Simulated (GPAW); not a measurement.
## carbon nanotube (3, 3); a C-C pair replaced by B-B: current against bias, fitted and tested on a withheld row

System: carbon nanotube (3, 3); a C-C pair replaced by B-B, 142 C and 2 B in the cell. Cell as run: a = 12.068, b = 12.068, c = 29.514 Å, angles 90.0, 90.0, 90.0°, 144 atoms. From the study “Ballistic transport through a carbon nanotube (3, 3); a C-C pair replaced by B-B, cheap and dear”.

Method: GPAW LCAO, PAW setups; Landauer transmission from Green's functions with principal layers (ASE), zero bias; GPAW LCAO, PAW setups; Landauer transmission from Green's functions with principal layers (ASE), zero bias (GPAW 26.7.0). Settings shared by all rows: szp(dzp) basis, PBE, grid spacing 0.2 Å, smearing width 0.1 eV, energies (-3, 3, 0.075) eV, broadening 0.0001 eV, 1×1×3 SCF mesh, 15 k-points along the leads, period 7.37854 Å, temperature 77 K, repeats 2. The geometry was built from estimated bond lengths and not relaxed, so the numbers describe this model structure. The currents use the zero-bias T(E) throughout, which holds only while the bias is small against the distance to the nearest feature.

Current through one cell, from the zero-bias transmission. not self-consistent under bias; the bias window is split evenly.

The table, with one value held back:

```
bias (V)  current (μA)
     0.1          11.1
     0.2          22.2
     0.5          54.8
       1             ?
     1.5         145.4
       2         194.5
```

**Question.** What current should the row at bias = 1 V hold? Fit a suitable law to the other rows.

**Law.** With a transmission fixed at zero bias and a window split evenly, the current is odd in the bias: the first term is the conductance and the next ones follow the change of the transmission across the window. In symbols, I = c1 V + c3 V³ + c5 V⁵, with current in μA.

**Fit.** Least squares on 5 rows gives c1 = 111.983, c3 = -10.549 and c5 = 1.7165.

```
bias (V)  computed     fit  computed − fit
     0.1      11.1   11.19           -0.09
     0.2      22.2   22.31           -0.11
     0.5      54.8   54.73            0.07
     1.5     145.4  145.41           -0.01
       2     194.5  194.50            0.00
```

In this fit the linear term is a conductance of 1.45 G₀ (G₀ = 77.48 μS).

**Prediction.** At bias = 1 V the law predicts 103.15 μA. The computed value is 104.5 μA, 1.35 above the prediction (1.3 % of it). The row lies between fitted rows, so this is an interpolation. The miss is 19 times the rms residual of the fit, 0.07.

The run (GPAW, transmission, PBE, LCAO, BC71, 144 atoms, k-mesh 1×1×3, basis szp(dzp), transverse mesh 1×1) took 22 min on 1 thread of Arm Neoverse V1, shared host.

[Logs are printed without paths, hosts, clocks, repeated set-up lines and the standing remarks that a program may print on its own settings, such as how far it seeks lower states.]

[Hosts, paths, dates, database ids (printed as entryN), source tags and the programs' standing remarks are cut or masked in the printed files.]
